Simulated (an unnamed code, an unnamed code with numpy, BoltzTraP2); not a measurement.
## KLiCl2 (invented, CuAu-ordered zincblende type): deformation potentials from strained cells

Aim: how do the band edges of KLiCl2 (invented, CuAu-ordered zincblende type) move and split under small strains? The cell was relaxed beforehand at this level; its volume lies 4.4 % under that of the starting entry.

Program: the unnamed code. Level of theory: DFT PBEsol, scalar-relativistic, plane waves, PAW. Results are calculated unless marked as measured.

Most raw output is cut from this account.

## 1. The structure

It takes space group P-4m2 (No. 115, tetragonal). Conventional cell: a = 4.318 Å, b = 4.318 Å, c = 6.280 Å, α = 90.00°, β = 90.00°, γ = 90.00°. Li has 4 Cl at 2.43 Å nearest. K has 4 Cl at 2.95 Å nearest. Nearest to Cl lie 2 Li at 2.43 Å and 2 K at 2.95 Å. Farther neighbours and most contacts between anions are not listed.

## 2. Tighter thresholds

The runs that follow take small differences, which need a base closer to rest than an ordinary relaxation gives.

Input file input.yaml:

```yaml
crystal:
  lattice:
    - [4.3175165306, 0.0, 0.0]
    - [0.0, 4.3175165306, 0.0]
    - [0.0, 0.0, 6.2796532597]
  atoms:
    - { symbol: Li, position: [0.0, 0.0, 0.0] }
    - { symbol: K, position: [0.5, 0.5, 0.5] }
    - { symbol: Cl, position: [0.0, 0.5, 0.1789535641] }
    - { symbol: Cl, position: [0.5, 0.0, 0.8210464359] }
kpoints:
  mp_grid: { grid: [6, 6, 4] }
hamiltonian:
  xc: pbesol
scf:
  occupations: { method: fixed }
output:
  forces: true
  stress: true
  eigenvalues: true
relax:
  adjacent_minimum: "off"
  f_tol: 0.001
  max_steps: 60
  cell: { stress_tol: 0.01 }
```

Command:

```bash
dft run input.yaml --threads 2 --pin off --max-ram 5120MiB --backend cpu --events-out ev --progress --plain --runs-dir out
```

It took 20 s on 2 threads of Arm Neoverse V2, shared host; peak memory 0.36 GiB.

The steps of the relaxation:

```
step  energy less that of the first step (eV)  largest force component (eV/Å)  pressure (GPa)  volume (Å³)
   1                                   0.0000                          0.0001           -0.02       117.06
   2                                   0.0000                          0.0002           -0.01       116.98
   3                                  -0.0001                          0.0013            0.02       116.75
   4                                  -0.0001                          0.0000            0.02       116.72
   5                                  -0.0001                          0.0016            0.01       116.79
   6                                  -0.0001                          0.0012            0.00       116.84
   7                                  -0.0001                          0.0000            0.00       116.85
  8*                                  -0.0001                          0.0000            0.00       116.85
```

Relaxation steps marked * repeat the geometry before them on a plane-wave basis chosen anew for their cell, so energy and pressure can jump there.

Forces are held to the 8 operations that the run works with; a distortion that breaks them can't arise in this run.

```
conventional cell, symmetrised  before  after  change
                         a (Å)   4.318  4.296  -0.5 %
                         b (Å)   4.318  4.296  -0.5 %
                         c (Å)   6.280  6.331  +0.8 %
              volume (Å³/atom)   29.26  29.21  -0.2 %
```

Final coordinates:

```xyz
4
Lattice="4.2959 0.0000 0.0000 0.0000 4.2959 0.0000 0.0000 0.0000 6.3315" Properties=species:S:1:pos:R:3 pbc="T T T"
Li    0.0000    0.0000    0.0000
K     2.1479    2.1479    3.1657
Cl    0.0000    2.1479    1.1395
Cl    2.1479    0.0000    5.1920
```

Numbers from this step:

| Property | Result |
| --- | --- |
| free energy | -3847.7754 eV |
| pressure | 1.16e-4 GPa |
| energy per atom | -961.9438 eV |
| volume per atom | 29.21 Å³ |
| VBM k | -0.5, -0.5, 0 |
| CBM k | 0, 0, 0 |
| gap on the ground-state mesh | 4.719 eV |
| direct gap on the ground-state mesh | 4.795 eV |

## 3. Curvature at the band edges

The curvature is taken from levels at small steps around each extremum, in 13 directions and at two step lengths.

Input file input.yaml:

```yaml
crystal:
  lattice:
    - [4.2958992969, 0.0, 0.0]
    - [0.0, 4.2958992969, 0.0]
    - [0.0, 0.0, 6.3314690838]
  atoms:
    - { symbol: Li, position: [0.0, 0.0, 0.0] }
    - { symbol: K, position: [0.5, 0.5, 0.5] }
    - { symbol: Cl, position: [0.0, 0.5, 0.1799763204] }
    - { symbol: Cl, position: [0.5, 0.0, 0.8200236796] }
kpoints:
  mp_grid: { grid: [6, 6, 4] }
hamiltonian:
  xc: pbesol
scf:
  occupations: { method: gaussian, width: 0.01 }
  n_extra_bands: 10
output:
  eigenvalues: true
  eigenstates:
    kpoints:
      - [0.0, 0.0, 0.0]
      - [0.005469709, 0.0, 0.0]
      - [0.0, 0.005469709, 0.0]
      - [0.0, 0.0, 0.008061477]
      - [0.003867668, 0.003867668, 0.0]
      - [0.003867668, -0.003867668, 0.0]
      - [0.003867668, 0.0, 0.005700325]
      - [0.003867668, 0.0, -0.005700325]
      [... 151 more points cut here ...]
checkpoint:
  read: start.run
  write: ck
  compress: false
  write_wavefunctions: false
  write_every: 100000
```

Wall time 15 s (2 threads); peak memory 0.45 GiB; 29 s of CPU time.

Numbers from this step:

* energy per atom: -961.9439 eV
* gap: 4.719 eV
* least direct gap at the extrema: 4.795 eV

Principal masses from central differences at 0.008 and 0.03 1/Å; none where several bands meet, where no mass tensor could be fitted or where the gap at the point is too small for a parabola. Band extrema:

```
      band     point      k1      k2    k3  valleys in the zone  degeneracy  E - E_VBM (eV)  direct gap there (eV)  m1 (m_e)  m2 (m_e)  m3 (m_e)  DOS mass of one valley (m_e)  conductivity mass (m_e)  non-parabolicity (1/eV)
conduction         Γ       0       0     0                    1           1           4.719                  4.795      0.52     0.543     0.543                         0.535                    0.535                        -
   valence  Γ-M 0.82  0.4096  0.4096     0                    4           1               0                  6.604      2.09      24.8      63.6                          14.9                     5.62                        -
   valence         Z       0       0  -0.5                    1           2         -0.0217                  5.733         -         -         -                             -                        -                        -
```

The refined gap is 4.719 eV, within a few meV of the value on the ground-state mesh.

## 4. Strained cell: uniform, +0.5 %

Uniform scaling of the cell gives the volume potentials and the stiffness against it.

The cell differs from the one that the last finished run ended in (a 4.296 → 4.317 Å, b 4.296 → 4.317 Å, c 6.331 → 6.363 Å).

Input file input.yaml:

```yaml
crystal:
  lattice:
    - [4.3173787934, 0.0, 0.0]
    - [0.0, 4.3173787934, 0.0]
    - [0.0, 0.0, 6.3631264292]
  atoms:
    - { symbol: Li, position: [0.0, 0.0, 0.0] }
    - { symbol: K, position: [0.5, 0.5, 0.5] }
    - { symbol: Cl, position: [0.0, 0.5, 0.1799763204] }
    - { symbol: Cl, position: [0.5, 0.0, 0.8200236796] }
kpoints:
  mp_grid: { grid: [4, 4, 4] }
hamiltonian:
  xc: pbesol
scf:
  occupations: { method: gaussian, width: 0.01 }
  n_extra_bands: 7
output:
  forces: true
  stress: true
  eigenvalues: true
  eigenstates:
    kpoints:
      - [0.0, 0.0, 0.0]
      - [-0.409578825, -0.409578825, 0.0]
      - [-0.409578825, 0.409578825, 0.0]
  write_potential: true
  volumetric_format: npy
relax:
  adjacent_minimum: "off"
  f_tol: 0.002
  max_steps: 30
```

Run time: 3.8 s. Hardware: 2 threads; peak memory 0.34 GiB.

Hardly anything moved in the relaxation; the energy changed by under 0.2 meV an atom.

A gap read on the k-mesh alone can miss the band edges.

From the run's Fermi level; bands 1 to 13 are filled. Levels at the listed points:

```
     k1       k2  k3  band 11 (eV)  band 12 (eV)  band 13 (eV)  band 14 (eV)  band 15 (eV)  band 16 (eV)
      0        0   0        -2.603        -2.421        -2.421         2.351         3.817         5.464
-0.4096  -0.4096   0        -2.946        -2.838         -2.35         4.251          4.61         4.916
-0.4096   0.4096   0        -2.946        -2.838         -2.35         4.251          4.61         4.916
```

The pressure is -0.25 GPa.

## 5. Strained cell: uniform, -0.5 %

The same strain reversed: the difference of the two runs gives the linear term.

The cell differs from the one that the last finished run ended in (a 4.317 → 4.274 Å, b 4.317 → 4.274 Å, c 6.363 → 6.300 Å).

input.yaml, as its differences from that of step 4:

```diff
@@ -2,5 +2,5 @@
   lattice:
-    - [4.3173787934, 0.0, 0.0]
-    - [0.0, 4.3173787934, 0.0]
-    - [0.0, 0.0, 6.3631264292]
+    - [4.2744198004, 0.0, 0.0]
+    - [0.0, 4.2744198004, 0.0]
+    - [0.0, 0.0, 6.2998117384]
   atoms:
```

Run time: 3.6 s. Hardware: 2 threads; peak memory 0.34 GiB.

Hardly anything moved in the relaxation; the energy changed by under 0.2 meV an atom.

From the run's Fermi level; bands 1 to 13 are filled. Levels at the listed points:

```
     k1       k2  k3  band 11 (eV)  band 12 (eV)  band 13 (eV)  band 14 (eV)  band 15 (eV)  band 16 (eV)
      0        0   0        -2.641        -2.451        -2.451         2.368         3.776         5.455
-0.4096  -0.4096   0        -3.001        -2.884        -2.368         4.238          4.61         4.897
-0.4096   0.4096   0        -3.001        -2.884        -2.368         4.238          4.61         4.897
```

The pressure is 0.27 GPa.

## 6. Strained cell: along x, +0.5 %

A stretch along x gives the potentials and stresses for that axis.

The cell differs from the one that the last finished run ended in (a 4.274 → 4.317 Å, b 4.274 → 4.296 Å, c 6.300 → 6.331 Å).

input.yaml, as its differences from that of step 5:

```diff
@@ -2,5 +2,5 @@
   lattice:
-    - [4.2744198004, 0.0, 0.0]
-    - [0.0, 4.2744198004, 0.0]
-    - [0.0, 0.0, 6.2998117384]
+    - [4.3173787934, 0.0, 0.0]
+    - [0.0, 4.2958992969, 0.0]
+    - [0.0, 0.0, 6.3314690838]
   atoms:
```

Elapsed: 9.2 s, on 2 threads; peak memory 0.36 GiB.

No atom moved by 0.005 Å in the relaxation.

From the run's Fermi level; bands 1 to 13 are filled. Levels at the listed points:

```
     k1       k2  k3  band 11 (eV)  band 12 (eV)  band 13 (eV)  band 14 (eV)  band 15 (eV)  band 16 (eV)
      0        0   0        -2.618        -2.441        -2.425         2.356         3.803         5.462
-0.4096  -0.4096   0        -2.966        -2.853        -2.355         4.246         4.608         4.911
-0.4096   0.4096   0        -2.966        -2.853        -2.355         4.246         4.608         4.911
```

## 7. Strained cell: along x, -0.5 %

The opposite sign, so that central differences cancel the even orders.

The cell differs from the one that the last finished run ended in (a 4.317 → 4.274 Å).

input.yaml, as its differences from that of step 6:

```diff
@@ -2,3 +2,3 @@
   lattice:
-    - [4.3173787934, 0.0, 0.0]
+    - [4.2744198004, 0.0, 0.0]
     - [0.0, 4.2958992969, 0.0]
```

Wall time 9 s (2 threads); peak memory 0.36 GiB; 18 s of CPU time.

Hardly anything moved in the relaxation; the energy changed by under 0.2 meV an atom.

From the run's Fermi level; bands 1 to 13 are filled. Levels at the listed points:

```
     k1       k2  k3  band 11 (eV)  band 12 (eV)  band 13 (eV)  band 14 (eV)  band 15 (eV)  band 16 (eV)
      0        0   0        -2.626        -2.446        -2.429         2.364         3.791         5.458
-0.4096  -0.4096   0        -2.982        -2.868        -2.362         4.244         4.612         4.902
-0.4096   0.4096   0        -2.982        -2.868        -2.362         4.244         4.612         4.902
```

## 8. Strained cell: along z, +0.5 %

A stretch along z gives the potentials and stresses for that axis.

The cell differs from the one that the last finished run ended in (a 4.274 → 4.296 Å, c 6.331 → 6.363 Å).

input.yaml, as its differences from that of step 7:

```diff
@@ -2,5 +2,5 @@
   lattice:
-    - [4.2744198004, 0.0, 0.0]
+    - [4.2958992969, 0.0, 0.0]
     - [0.0, 4.2958992969, 0.0]
-    - [0.0, 0.0, 6.3314690838]
+    - [0.0, 0.0, 6.3631264292]
   atoms:
```

It took 3.7 s on 2 threads; peak memory 0.34 GiB.

From the run's Fermi level; bands 1 to 13 are filled. Levels at the listed points:

```
     k1       k2  k3  band 11 (eV)  band 12 (eV)  band 13 (eV)  band 14 (eV)  band 15 (eV)  band 16 (eV)
      0        0   0        -2.611        -2.425        -2.425         2.359         3.805         5.461
-0.4096  -0.4096   0        -2.962        -2.852        -2.357          4.25         4.614         4.907
-0.4096   0.4096   0        -2.962        -2.852        -2.357          4.25         4.614         4.907
```

## 9. Strained cell: along z, -0.5 %

The cell differs from the one that the last finished run ended in (c 6.363 → 6.300 Å).

input.yaml, as its differences from that of step 8:

```diff
@@ -4,3 +4,3 @@
     - [0.0, 4.2958992969, 0.0]
-    - [0.0, 0.0, 6.3631264292]
+    - [0.0, 0.0, 6.2998117384]
   atoms:
```

Elapsed: 3.7 s, on 2 threads; peak memory 0.34 GiB.

From the run's Fermi level; bands 1 to 13 are filled. Levels at the listed points:

```
     k1       k2  k3  band 11 (eV)  band 12 (eV)  band 13 (eV)  band 14 (eV)  band 15 (eV)  band 16 (eV)
      0        0   0        -2.633        -2.446        -2.446          2.36         3.789         5.459
-0.4096  -0.4096   0        -2.985        -2.869         -2.36          4.24         4.606         4.906
-0.4096   0.4096   0        -2.985        -2.869         -2.36          4.24         4.606         4.906
```

## 10. Deformation potentials

Levels of different cells share no zero. Differences between bands need none; single edges are taken against the potential at the nuclei and a deep semicore band.

This step: DFT PBEsol, scalar-relativistic, plane waves, PAW (unnamed code with numpy post-processing).

Numbers from this step:

- modulus for uniform scaling (Voigt): 17.5 GPa
- conduction volume potential: 1.59 eV, from the deepest semicore band
- valence volume potential: 2.751 eV, from the deepest semicore band
- longitudinal constants: 23.6, 23.6, 22 GPa, along x, y and z of the run's Cartesian frame, ions relaxed
- effective acoustic potentials: 1.63, 2.75 eV, electrons and holes, as the scattering model takes them: the volume part, with a shear part where a uniaxial potential or b and d were obtained; below cubic symmetry the r.m.s. over the strain directions that were run, each counted once
- bulk modulus: 17.1 GPa
- volume deformation potential of the gap: -1.16 eV, dE_gap/dlnV
- pressure coefficient of the gap: 87 meV/GPa

Central differences at +-0.005; hydro per unit volume strain; mean over a degenerate set; potential at the nuclei: smooth potential under a Gaussian of 0.2 Å, mean over atoms; neither reference gives absolute potentials. Deformation, by row:

```
strain        band     point  kx (Å⁻¹)  ky (Å⁻¹)  kz (Å⁻¹)  dE/d(strain), from the electrostatic potential at the nuclei (eV)  the same from the deepest semicore band (eV)  lowest branch less the mean (eV)  highest branch less the mean (eV)
 hydro  conduction         Γ         0         0         0                                                             -0.376                                          1.59                                 -                                  -
 hydro     valence  Γ-M 0.82    -0.599    -0.599         0                                                              0.784                                         2.751                                 -                                  -
    xx  conduction         Γ         0         0         0                                                             -0.198                                         2.307                                 -                                  -
    xx     valence  Γ-M 0.82    -0.599    -0.599         0                                                              1.347                                         3.852                                 -                                  -
    zz  conduction         Γ         0         0         0                                                             -0.734                                         0.146                                 -                                  -
    zz     valence  Γ-M 0.82    -0.599    -0.599         0                                                             -0.334                                         0.546                                 -                                  -
```

One per cent more volume, by uniform scaling, moves the gap of 4.72 eV by -12 meV.

## 11. What came out

| Item | Value |
| --- | --- |
| modulus for uniform scaling (Voigt) | 17.5 GPa |
| conduction volume potential | 1.59 eV, from the deepest semicore band |
| valence volume potential | 2.751 eV, from the deepest semicore band |
| longitudinal constants | 23.6, 23.6, 22 GPa, along x, y and z of the run's Cartesian frame, ions relaxed |
| effective acoustic potentials | 1.63, 2.75 eV, electrons and holes, as the scattering model takes them: the volume part, with a shear part where a uniaxial potential or b and d were obtained; below cubic symmetry the r.m.s. over the strain directions that were run, each counted once |
| bulk modulus | 17.1 GPa |
| volume deformation potential of the gap | -1.16 eV, dE_gap/dlnV |
| pressure coefficient of the gap | 87 meV/GPa |

The gap changes by -1.16 eV per unit of uniform volume strain, and by 87 meV per GPa of hydrostatic pressure. Uniform shrinking of the cell opens the gap. Pressure strains the axes unevenly, so the pressure coefficient follows from the strain along each axis and is not the volume potential over the bulk modulus. Differences between bands need no reference. Shifts of a single edge depend on the reference, and neither one used here is absolute. The structure was built on a prototype and is not known to exist; its stability against other structures was not tested. A valley off the symmetry points is so flat that its masses mean little at room temperature. Below cubic symmetry pressure strains the axes unequally, so the pressure coefficient is built from the potentials along the axes and differs from −a/B.

[Launcher and loader lines and one remark on files are left out of these logs.]

[Logs are printed without paths, hosts, clocks, repeated set-up lines and the standing remarks that a program may print on its own settings, such as how far it seeks lower states.]

[Hosts, paths, dates, database ids (printed as entryN), source tags and the programs' standing remarks are cut or masked in the printed files.]
